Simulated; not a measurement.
Entries from a set of simulations; values are calculated unless marked as measured.

```cif
data_wbrf
_symmetry_space_group_name_H-M 'P4/nmm:1'
_symmetry_Int_Tables_number 129
_cell_length_a 3.2198
_cell_length_b 3.2198
_cell_length_c 10.0401
_cell_angle_alpha 90.000
_cell_angle_beta 90.000
_cell_angle_gamma 90.000
_cell_volume 104.09
loop_
_atom_site_label
_atom_site_type_symbol
_atom_site_symmetry_multiplicity
_atom_site_Wyckoff_symbol
_atom_site_fract_x
_atom_site_fract_y
_atom_site_fract_z
_atom_site_occupancy
W1 W 2 c 0.50000 0.00000 0.82998 1
Br1 Br 2 c 0.50000 0.00000 0.31137 1
F1 F 2 a 0.00000 0.00000 0.00000 1
_calc_subject 'A hypothetical structure for WBrF'
_calc_method 'DFT, PBE, plane-wave PAW, files of the set soft_1, scalar-relativistic, no spin, cell and ions relaxed at zero pressure; PAW set soft_1'
_calc_program 'unnamed code'
_calc_settings 'cutoff 420 eV, 7×7×4 k-mesh, Fermi-Dirac occupations, smearing width 0.05 eV, PAW set soft 1'
_calc_cost '1 run, 39 s in all on 4 threads of Intel Xeon Platinum 8375C at 2.90GHz (Ice Lake), shared host (the runs of this entry)'
_calc_notes 'Spin-orbit coupling is left out, which can matter for elements this heavy. The runs have no spin, and magnetism wasn’t tested.'
_calc_space_group_relaxed 'P4/nmm'
_calc_conventional_cell 'a = 3.220, b = 3.220, c = 10.040 Å; α = 90.0°, β = 90.0°, γ = 90.0°'
_calc_volume_per_atom '17.35 Å³ (guess 20.41)'
```

[Logs are printed without paths, hosts, clocks, repeated set-up lines and the standing remarks that a program may print on its own settings, such as how far it seeks lower states.]

[Hosts, paths, dates, database ids (printed as entryN), source tags and the programs' standing remarks are cut or masked in the printed files.]
